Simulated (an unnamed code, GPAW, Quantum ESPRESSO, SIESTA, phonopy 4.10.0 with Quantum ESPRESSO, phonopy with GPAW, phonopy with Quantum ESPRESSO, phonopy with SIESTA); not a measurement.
**SrLiH3 (Pm-3m): modes at Γ in several programs**

Is this structure of SrLiH3 (Pm-3m) stable at the zone centre, and do the programs agree?

Method: DFT LDA, plane waves, GBRV ultrasoft pseudopotentials (first level), in Quantum ESPRESSO 7.5.

The structure was built from a prototype and need not be the compound's stable phase.

## 1. Set-up

The structure is cubic, space group Pm-3m (No. 221). The conventional cell has a = 4.959 Å, b = 4.959 Å, c = 4.959 Å, α = 90.00°, β = 90.00°, γ = 90.00°. Nearest to Li lie 12 H at 3.51 Å. Nearest to Sr lie 6 H at 2.48 Å. H has 2 Sr at 2.48 Å nearest. Farther neighbours are not listed.

As a file:

```cif
data_structure
_symmetry_space_group_name_H-M 'P 1'
_symmetry_Int_Tables_number 1
_cell_length_a 4.9588
_cell_length_b 4.9588
_cell_length_c 4.9588
_cell_angle_alpha 90.000
_cell_angle_beta 90.000
_cell_angle_gamma 90.000
_cell_volume 121.94
loop_
_atom_site_label
_atom_site_type_symbol
_atom_site_fract_x
_atom_site_fract_y
_atom_site_fract_z
_atom_site_occupancy
Li1 Li 0.00000 0.00000 0.00000 1
Sr2 Sr 0.50000 0.50000 0.50000 1
H3 H 0.50000 0.50000 0.00000 1
H4 H 0.50000 0.00000 0.50000 1
H5 H 0.00000 0.50000 0.50000 1
```

## 2. A first look

A cheap run with smearing and empty bands tells whether the crystal has a gap, which sets the smearing width and the k meshes later on.

This step: DFT LDA, scalar-relativistic, plane waves, PAW; PAW set soft_1 (unnamed code).

Contents of input.yaml:

```yaml
crystal:
  lattice:
    - [4.9588, 0.0, 0.0]
    - [0.0, 4.9588, 0.0]
    - [0.0, 0.0, 4.9588]
  atoms:
    - { symbol: Li, position: [0.0, 0.0, 0.0] }
    - { symbol: Sr, position: [0.5, 0.5, 0.5] }
    - { symbol: H, position: [0.5, 0.5, 0.0] }
    - { symbol: H, position: [0.5, 0.0, 0.5] }
    - { symbol: H, position: [0.0, 0.5, 0.5] }
kpoints:
  mp_grid: { grid: [4, 4, 4] }
hamiltonian:
  xc: lda
  pseudopotentials: { kind: paw, paw: { folder: soft_1 }, xc_functional: pbe }
scf:
  occupations: { method: gaussian, width: 0.1 }
output:
  forces: true
  stress: true
  eigenvalues: true
```

Command:

```bash
> dft run input.yaml --threads 4 --pin off --max-ram 9216MiB --backend cpu --events-out ev --progress --plain --runs-dir out
```

Numbers of over 12 decimals in the logs are rounded to 6 here.

Log:

```text
Engine: dft, aarch64-unknown-linux-gnu
Pseudopotentials: kind: paw
Pseudopotential: Li, paw, valence charge 3, recommended cutoff 420 eV (normal), soft_1/Li.paw
Pseudopotential: Sr, paw, valence charge 10, recommended cutoff 420 eV (normal), soft_1/Sr.paw
Pseudopotential: H, paw, valence charge 1, recommended cutoff 420 eV (normal), soft_1/H.paw
Functional definition: SPW92
  exchange = slater_x
  correlation = pw_c
Crystal: 5 atoms, lattice volume = 121.935 Å³
Basis set: ecut = 420 eV, 2373 PW (Γ)
Bands: 13, of which v1, the nominal top of the filled ones, is band 8 counted from 1 (7 counted from 0)
Symmetry: 48 space group operations
Space group: Pm-3m (ITA 221), of the structure as read, at distance tolerance 5.0e-5 Å
k-points: 10 of 64
Non-local potential: Li, projectors of the file, l = 0: 3, l = 1: 2, l = 2: 1
Non-local potential: Sr, projectors of the file, l = 0: 3, l = 1: 2, l = 2: 2
[...]
Σ components = -3692.611605   (vs F -3692.611605, Δ=0.00e0)
--- Forces (eV/Å), atoms counted from 1 ---
  atom   1  Li    -0.00000000    -0.00000000    -0.00000000
  atom   2  Sr    -0.00000000    -0.00000000     0.00000000
  atom   3  H     -0.00000000    -0.00000000    -0.00000000
  atom   4  H     -0.00000000    -0.00000000     0.00000000
  atom   5  H      0.00000000    -0.00000000     0.00000000
  max |Σ_I F_I| component: 7.25e-30 eV/Å
--- Stress (GPa, compression-positive) ---
       -3.886392       0.000000       0.000000
        0.000000      -3.886392       0.000000
       -0.000000       0.000000      -3.886392
  P = ⅓ Tr σ = -3.8864 GPa (-38.864 kbar)
--- Band table (eV; the first three rows and the last of 10) ---
  k-point 0: bands = [... 4 lower, -15.8633, -3.0977, -1.0166, -1.0166, 4.0445, 4.2660, 4.2660, 4.2660]
  k-point 1: bands = [... 4 lower, -15.8622, -2.7787, -1.0205, -0.9642, 3.1008, 4.0604, 4.0604, 5.0671]
  k-point 2: bands = [... 4 lower, -15.8612, -2.3381, -1.1960, -0.9092, 3.0560, 3.8804, 3.8804, 4.9981]
  k-point 9: bands = [... 4 lower, -15.9059, -0.4913, -0.4913, -0.4913, 2.0385, 2.0385, 2.0385, 3.4723]
[key lines of the parts left out:]
SCF converged after 7 iterations
Free energy (F): -3692.611605 eV
Fermi energy:    0.447072 eV
```

Run time: 0.55 s. Hardware: 4 threads of Arm Neoverse V1, shared host; peak memory 0.31 GiB; 1.5 s of CPU time.

Numbers from this step:

- pressure: -3.886 GPa
- gap on the k-mesh: 1.877 eV
- volume per atom: 24.39 Å³

A gap of 1.9 eV opens on this mesh, so the crystal is taken as an insulator; the start stands at -3.9 GPa.

## 3. The level's own cell, Quantum ESPRESSO LDA

A level has its own equilibrium cell, which is sought here; levels that aren't relaxed below take the first one's cell. Plane waves with GBRV ultrasoft potentials: the basis doesn't move with the atoms and converges with the cutoff.

This step: DFT LDA, plane waves, GBRV ultrasoft pseudopotentials (Quantum ESPRESSO 7.5).

Contents of relax.py:

```python
import os
import numpy as np
from ase.io import read, write
from ase.calculators.espresso import Espresso, EspressoProfile
from ase.constraints import FixSymmetry
from ase.optimize import BFGS
from ase.filters import FrechetCellFilter

def calculator(label):
    return Espresso(profile=EspressoProfile(command='mpirun -n 4 pw.x -nk 4', pseudo_dir=os.path.abspath('pseudo')), directory=label,
                    pseudopotentials={'Li': 'Li.upf', 'Sr': 'Sr.upf', 'H': 'H.upf'}, kpts=(6, 6, 6),
                    input_data=dict(ecutwfc=61.0, ecutrho=366.0, occupations='smearing', smearing='gaussian', degauss=0.002, conv_thr=1e-10,
                                    mixing_beta=0.7, electron_maxstep=200, tprnfor=True, tstress=True, disk_io='none'))

atoms = read('POSCAR')
atoms.set_constraint(FixSymmetry(atoms, symprec=1e-3))
atoms.calc = calculator('relax')
opt = BFGS(FrechetCellFilter(atoms), trajectory='relax.traj')
if not opt.run(fmax=0.002, steps=80):
    raise RuntimeError('relaxation not converged')
print('cell', atoms.cell.cellpar().round(4), 'volume per atom', round(atoms.get_volume() / len(atoms), 4))
```

Contents of POSCAR:

```
Li Sr H 
 1.0000000000000000
     4.9588000000000001    0.0000000000000000    0.0000000000000000
     0.0000000000000000    4.9588000000000001    0.0000000000000000
     0.0000000000000000    0.0000000000000000    4.9588000000000001
 Li  Sr  H  
   1   1   3
Direct
  0.0000000000000000  0.0000000000000000  0.0000000000000000
  0.5000000000000000  0.5000000000000000  0.5000000000000000
  0.5000000000000000  0.5000000000000000  0.0000000000000000
  0.5000000000000000  0.0000000000000000  0.5000000000000000
  0.0000000000000000  0.5000000000000000  0.5000000000000000
```

Command:

```bash
> python relax.py
```

Log:

```text
[clock times left out]
Step          Energy          fmax
BFGS:    0    -1196.391713        0.592807
BFGS:    1    -1196.406653        0.583698
BFGS:    2    -1196.686752        0.343305
BFGS:    3    -1196.806471        0.047648
BFGS:    4    -1196.808452        0.005758
BFGS:    5    -1196.808503        0.000086
cell [ 4.5436  4.5436  4.5436 90.     90.     90.    ] volume per atom 18.7598
```

Step by step:

| step | energy less that of the first step (eV) | volume (Å³) |
| --- | --- | --- |
| 1 | 0.0000 | 121.94 |
| 2 | -0.0149 | 121.32 |
| 3 | -0.2950 | 107.60 |
| 4 | -0.4148 | 95.43 |
| 5 | -0.4167 | 93.60 |
| 6 | -0.4168 | 93.80 |

| conventional cell, symmetrised | before | after | change |
| --- | --- | --- | --- |
| a (Å) | 4.959 | 4.544 | -8.4 % |
| b (Å) | 4.959 | 4.544 | -8.4 % |
| c (Å) | 4.959 | 4.544 | -8.4 % |
| volume (Å³/atom) | 24.39 | 18.76 | -23.1 % |

Final coordinates:

```cif
data_structure
_symmetry_space_group_name_H-M 'P 1'
_symmetry_Int_Tables_number 1
_cell_length_a 4.5436
_cell_length_b 4.5436
_cell_length_c 4.5436
_cell_angle_alpha 90.000
_cell_angle_beta 90.000
_cell_angle_gamma 90.000
_cell_volume 93.80
loop_
_atom_site_label
_atom_site_type_symbol
_atom_site_fract_x
_atom_site_fract_y
_atom_site_fract_z
_atom_site_occupancy
Li1 Li 0.00000 0.00000 0.00000 1
Sr2 Sr 0.50000 0.50000 0.50000 1
H3 H 0.50000 0.50000 0.00000 1
H4 H 0.50000 0.00000 0.50000 1
H5 H 0.00000 0.50000 0.50000 1
```

Numbers from this step:

```yaml
volume_per_atom: 18.76 Å³
```

The cutoff is raised for this step, since the stress converges more slowly than the forces and a low one would shrink the cell.

## 4. Displaced cells, Quantum ESPRESSO LDA (own cell)

At the zone centre all cells move alike, so single atoms of the unit cell are moved, by 0.02 Å along the few directions that symmetry leaves unlike.

Contents of forces.py:

```python
import os
import numpy as np
from ase.io import read, write
from ase.calculators.espresso import Espresso, EspressoProfile
from glob import glob

def calculator(label):
    return Espresso(profile=EspressoProfile(command='mpirun -n 4 pw.x -nk 4', pseudo_dir=os.path.abspath('pseudo')), directory=label,
                    pseudopotentials={'Li': 'Li.upf', 'Sr': 'Sr.upf', 'H': 'H.upf'}, kpts=(6, 6, 6),
                    input_data=dict(ecutwfc=45.0, ecutrho=270.0, occupations='smearing', smearing='gaussian', degauss=0.002, conv_thr=1e-10,
                                    mixing_beta=0.7, electron_maxstep=200, tprnfor=True, tstress=False, disk_io='none'))

forces = []
for name in sorted(glob('POSCAR-*')):
    atoms = read(name, format='vasp')
    atoms.calc = calculator(name.replace('POSCAR', 'disp'))
    forces.append(atoms.get_forces())
    print(name, 'energy', round(atoms.get_potential_energy(), 6), 'eV  largest force', round(float(abs(forces[-1]).max()), 5), 'eV/A', flush=True)
np.save('forces.npy', np.array(forces))
```

Contents of POSCAR:

```
Li Sr H 
 1.0000000000000000
     4.5435953000000016    0.0000000000000000    0.0000000000000000
     0.0000000000000000    4.5435953000000016    0.0000000000000000
     0.0000000000000000    0.0000000000000000    4.5435953000000016
 Li  Sr  H  
   1   1   3
Direct
  0.0000000000000000  0.0000000000000000  0.0000000000000000
  0.5000000000000000  0.5000000000000000  0.5000000000000000
  0.5000000000000000  0.5000000000000000  0.0000000000000000
  0.5000000000000000  0.0000000000000000  0.5000000000000000
  0.0000000000000000  0.5000000000000000  0.5000000000000000
```

Contents of displace.py:

```python
import phonopy
from phonopy.interface.calculator import read_crystal_structure, write_supercells_with_displacements

cell, info = read_crystal_structure('POSCAR', interface_mode='vasp')
ph = phonopy.Phonopy(cell, supercell_matrix=[1, 1, 1], primitive_matrix='P')
ph.generate_displacements(distance=0.02)
write_supercells_with_displacements('vasp', ph.supercell, ph.supercells_with_displacements)
ph.save('phonopy_disp.yaml')
print(len(ph.supercells_with_displacements), 'displaced supercells of', len(ph.supercell), 'atoms')
```

Command:

```bash
> python displace.py
> python forces.py
```

Log:

```text
POSCAR-001 energy -1196.808114 eV  largest force 0.01647 eV/A
POSCAR-002 energy -1196.806587 eV  largest force 0.14497 eV/A
POSCAR-003 energy -1196.807428 eV  largest force 0.0923 eV/A
```

The largest force components lie between 0.016 and 0.14 eV/Å. The forces are taken at 45 Ry, well under the cutoff of the relaxation, so they carry a larger basis error.

## 5. From forces to phonons, Quantum ESPRESSO LDA (own cell)

Forces over shifts give the constants, symmetry fills in the rest, and the drift of the forces is removed so that the acoustic modes vanish at Γ.

Contents of phonons.py:

```python
import numpy as np
import phonopy

ph = phonopy.load('phonopy_disp.yaml', produce_fc=False, is_nac=False)
f = np.load('forces.npy')
ph.forces = f - f.mean(axis=1, keepdims=True)
ph.produce_force_constants()
ph.symmetrize_force_constants()
ph.run_qpoints([[0, 0, 0]])
print('THz', np.round(ph.qpoints.frequencies[0], 3))
ph.set_irreps([0, 0, 0], degeneracy_tolerance=0.05)
ph.show_irreps()
```

Command:

```bash
> python phonons.py
```

Log:

```text
THz [-13.444 -13.444 -13.444 -13.306 -13.306 -13.306  -0.     -0.      0.
   6.933   6.933   6.933  40.002  40.002  40.002]

-------------------------------
  Irreducible representations
-------------------------------
q-point: [0. 0. 0.]
Point group: m-3m
Point group at q-point: m-3m

Original rotation matrices:

     1         2         3         4         5         6
 --------  --------  --------  --------  --------  --------
  1  0  0  -1  0  0   0 -1  0   0  1  0  -1  0  0   1  0  0
  0  1  0   0 -1  0   1  0  0  -1  0  0   0 -1  0   0  1  0
  0  0  1   0  0 -1   0  0  1   0  0 -1   0  0  1   0  0 -1

     7         8         9        10        11        12
 --------  --------  --------  --------  --------  --------
  0  1  0   0 -1  0   1  0  0  -1  0  0   0 -1  0   0  1  0
 -1  0  0   1  0  0   0 -1  0   0  1  0  -1  0  0   1  0  0
  0  0  1   0  0 -1   0  0 -1   0  0  1   0  0 -1   0  0  1

    13        14        15        16        17        18
 --------  --------  --------  --------  --------  --------
 -1  0  0   1  0  0   0  1  0   0 -1  0   0  0  1   0  0 -1
  0  1  0   0 -1  0   1  0  0  -1  0  0   1  0  0  -1  0  0
  0  0 -1   0  0  1   0  0 -1   0  0  1   0  1  0   0 -1  0

    19        20        21        22        23        24
 --------  --------  --------  --------  --------  --------
  0  0  1   0  0 -1   0  0  1   0  0 -1   0  0  1   0  0 -1
  0 -1  0   0  1  0  -1  0  0   1  0  0   0  1  0   0 -1  0
  1  0  0  -1  0  0   0 -1  0   0  1  0  -1  0  0   1  0  0

    25        26        27        28        29        30
 --------  --------  --------  --------  --------  --------
  0  0 -1   0  0  1   0  0 -1   0  0  1   0  0 -1   0  0  1
  1  0  0  -1  0  0   0 -1  0   0  1  0  -1  0  0   1  0  0
  0 -1  0   0  1  0  -1  0  0   1  0  0   0  1  0   0 -1  0

    31        32        33        34        35        36
 --------  --------  --------  --------  --------  --------
  0  0 -1   0  0  1   0  1  0   0 -1  0   1  0  0  -1  0  0
[...]
37        38        39        40        41        42
 --------  --------  --------  --------  --------  --------
[...]
43        44        45        46        47        48
 --------  --------  --------  --------  --------  --------
[...]
Transformation matrix:

 1.000  0.000  0.000
 0.000  1.000  0.000
 0.000  0.000  1.000

Rotation matrices after transformation matrix:

     E         i        C4        S4       C4^2       sgh
 --------  --------  --------  --------  --------  --------
[...]
C4        S4       C4^2       sgh       C2        sgd
 --------  --------  --------  --------  --------  --------
[...]
C4^2       sgh       C2        sgd       C3        S6
 --------  --------  --------  --------  --------  --------
[...]
C2        sgd       C3        S6        C4        S4
 --------  --------  --------  --------  --------  --------
[...]
C3        S6        C2        sgd       C3        S6
 --------  --------  --------  --------  --------  --------
[...]
C4        S4        C3        S6        C4        S4
 --------  --------  --------  --------  --------  --------
[...]
0  1  0   0 -1  0   0  0  1   0  0 -1   0  0  1   0  0 -1
  1  0  0  -1  0  0   1  0  0  -1  0  0   0 -1  0   0  1  0

    C3        S6        C2        sgd       C3        S6
 --------  --------  --------  --------  --------  --------
  0 -1  0   0  1  0  -1  0  0   1  0  0   0 -1  0   0  1  0
  0  0  1   0  0 -1   0  0  1   0  0 -1   0  0 -1   0  0  1
 -1  0  0   1  0  0   0  1  0   0 -1  0   1  0  0  -1  0  0

    C2        sgd       C3        S6        C4        S4
 --------  --------  --------  --------  --------  --------
 -1  0  0   1  0  0   0  1  0   0 -1  0   1  0  0  -1  0  0
  0  0 -1   0  0  1   0  0 -1   0  0  1   0  0 -1   0  0  1
  0 -1  0   0  1  0  -1  0  0   1  0  0   0  1  0   0 -1  0

Character table:

  1 ( -13.444): T2u
    ( 3,   0.0) ( 3, 180.0) ( 1, 180.0) ( 1,   0.0) ( 1, 180.0) ( 1,   0.0)
    ( 1, 180.0) ( 1,   0.0) ( 1, 180.0) ( 1,   0.0) ( 1,   0.0) ( 1, 180.0)
    ( 1, 180.0) ( 1,   0.0) ( 1,   0.0) ( 1, 180.0) ( 0,   0.0) ( 0,   0.0)
    ( 1,   0.0) ( 1, 180.0) ( 0,   0.0) ( 0,   0.0) ( 1, 180.0) ( 1,   0.0)
    ( 0,   0.0) ( 0,   0.0) ( 1,   0.0) ( 1, 180.0) ( 0,   0.0) ( 0,   0.0)
    ( 1, 180.0) ( 1,   0.0) ( 0,   0.0) ( 0,   0.0) ( 1, 180.0) ( 1,   0.0)
    ( 0,   0.0) ( 0,   0.0) ( 1,   0.0) ( 1, 180.0) ( 0,   0.0) ( 0,   0.0)
    ( 1,   0.0) ( 1, 180.0) ( 0,   0.0) ( 0,   0.0) ( 1, 180.0) ( 1,   0.0)

  4 ( -13.306): T1u
    ( 3,   0.0) ( 3, 180.0) ( 1,   0.0) ( 1, 180.0) ( 1, 180.0) ( 1,   0.0)
    ( 1,   0.0) ( 1, 180.0) ( 1, 180.0) ( 1,   0.0) ( 1, 180.0) ( 1,   0.0)
    ( 1, 180.0) ( 1,   0.0) ( 1, 180.0) ( 1,   0.0) ( 0,   0.0) ( 0,   0.0)
    ( 1, 180.0) ( 1,   0.0) ( 0,   0.0) ( 0,   0.0) ( 1,   0.0) ( 1, 180.0)
    ( 0,   0.0) ( 0,   0.0) ( 1, 180.0) ( 1,   0.0) ( 0,   0.0) ( 0,   0.0)
    ( 1,   0.0) ( 1, 180.0) ( 0,   0.0) ( 0,   0.0) ( 1,   0.0) ( 1, 180.0)
    ( 0,   0.0) ( 0,   0.0) ( 1, 180.0) ( 1,   0.0) ( 0,   0.0) ( 0,   0.0)
    ( 1, 180.0) ( 1,   0.0) ( 0,   0.0) ( 0,   0.0) ( 1,   0.0) ( 1, 180.0)

  7 (  -0.000): T1u
[...]
10 (   6.933): T1u
[...]
13 (  40.002): T1u
    ( 3,   0.0) ( 3, 180.0) ( 1,   0.0) ( 1, 180.0) ( 1, 180.0) ( 1,   0.0)
    ( 1,   0.0) ( 1, 180.0) ( 1, 180.0) ( 1,   0.0) ( 1, 180.0) ( 1,   0.0)
    ( 1, 180.0) ( 1,   0.0) ( 1, 180.0) ( 1,   0.0) ( 0,   0.0) ( 0,   0.0)
    ( 1, 180.0) ( 1,   0.0) ( 0,   0.0) ( 0,   0.0) ( 1,   0.0) ( 1, 180.0)
    ( 0,   0.0) ( 0,   0.0) ( 1, 180.0) ( 1,   0.0) ( 0,   0.0) ( 0,   0.0)
    ( 1,   0.0) ( 1, 180.0) ( 0,   0.0) ( 0,   0.0) ( 1,   0.0) ( 1, 180.0)
    ( 0,   0.0) ( 0,   0.0) ( 1, 180.0) ( 1,   0.0) ( 0,   0.0) ( 0,   0.0)
    ( 1, 180.0) ( 1,   0.0) ( 0,   0.0) ( 0,   0.0) ( 1,   0.0) ( 1, 180.0)
```

Worked out from the results:

```yaml
highest_optical_zone_centre_mode_no_lo_to_term: 1334 cm⁻¹
lowest_optical_zone_centre_mode: -448.5 cm⁻¹
```

No LO-TO term; unit eigenvectors of the mass-weighted matrix. The modes at Γ (shares of kinetic energy by element, %) (negative means imaginary):

| mode | frequency (cm⁻¹) | symmetry | Li % | Sr % | H % |
| --- | --- | --- | --- | --- | --- |
| 1 | -448.5 | T2u | 0 | 0 | 100 |
| 2 | -448.5 | T2u | 0 | 0 | 100 |
| 3 | -448.5 | T2u | 0 | 0 | 100 |
| 4 | -443.9 | T1u | 29 | 0 | 71 |
| 5 | -443.9 | T1u | 29 | 0 | 71 |
| 6 | -443.9 | T1u | 29 | 0 | 71 |
| 7 | 0.0 | T1u | 7 | 90 | 3 |
| 8 | 0.0 | T1u | 7 | 90 | 3 |
| 9 | 0.0 | T1u | 7 | 90 | 3 |
| 10 | 231.3 | T1u | 64 | 9 | 27 |
| 11 | 231.3 | T1u | 64 | 9 | 27 |
| 12 | 231.3 | T1u | 64 | 9 | 27 |
| 13 | 1334.3 | T1u | 0 | 1 | 99 |
| 14 | 1334.3 | T1u | 0 | 1 | 99 |
| 15 | 1334.3 | T1u | 0 | 1 | 99 |

Displacements in mode 2 (-448.5 cm⁻¹), the largest set to 1:
```
Li1  0.00  0.00  0.00
Sr2  0.00  0.00  0.00
H3  -0.08 -1.00  0.00
H4   0.08  0.00  0.78
H5   0.00  1.00 -0.78
```

Displacements in mode 15 (1334.3 cm⁻¹), the largest set to 1:
```
Li1  0.00  0.00  0.00
Sr2  0.00 -0.01  0.00
H3   0.00 -0.02  0.39
H4   0.00  1.00 -0.01
H5   0.00 -0.02 -0.01
```

The lowest optical mode at Γ is imaginary, 448i cm⁻¹.

## 6. Displaced cells, GPAW LDA

Plane waves don't move with the atoms and converge with the cutoff; the PAW setups add fixed atomic parts.

This step: DFT LDA, scalar-relativistic, plane waves, GPAW PAW setups (GPAW 26.7.0).

Contents of forces.py:

```python
import os
import numpy as np
from ase.io import read, write
from gpaw import GPAW, PW, FermiDirac
from glob import glob
from ase.parallel import parprint, world

def calculator(label):
    return GPAW(mode=PW(650), xc='LDA', kpts={'size': (6, 6, 6), 'gamma': True}, occupations=FermiDirac(0.01),
                convergence={'forces': 1e-4, 'density': 1e-7}, maxiter=200, txt=label + '.txt')

forces = []
for name in sorted(glob('POSCAR-*')):
    atoms = read(name, format='vasp')
    atoms.calc = calculator(name.replace('POSCAR', 'disp'))
    forces.append(atoms.get_forces())
    parprint(name, 'energy', round(atoms.get_potential_energy(), 6), 'eV  largest force', round(float(abs(forces[-1]).max()), 5), 'eV/A', flush=True)
if world.rank == 0:
    np.save('forces.npy', np.array(forces))
```

POSCAR is that of step 4.

displace.py is that of step 4.

Command:

```bash
> python displace.py
> mpirun -n 4 gpaw python forces.py
```

Log:

```text
POSCAR-001 energy -14.643985 eV  largest force 0.01638 eV/A
POSCAR-002 energy -14.642407 eV  largest force 0.14637 eV/A
POSCAR-003 energy -14.64327 eV  largest force 0.0934 eV/A
```

Numbers from this step:

```yaml
net_force_left_over_by_displaced_cell: 0, 0, 0 eV/Å
```

The largest force components lie between 0.016 and 0.15 eV/Å.

(Continued in part 2 of 2.)

[Host names and launcher messages were left out of these logs when they were recorded.]

[Logs are printed without paths, hosts, clocks, repeated set-up lines and the standing remarks that a program may print on its own settings, such as how far it seeks lower states.]

[Hosts, paths, dates, database ids (printed as entryN), source tags and the programs' standing remarks are cut or masked in the printed files.]
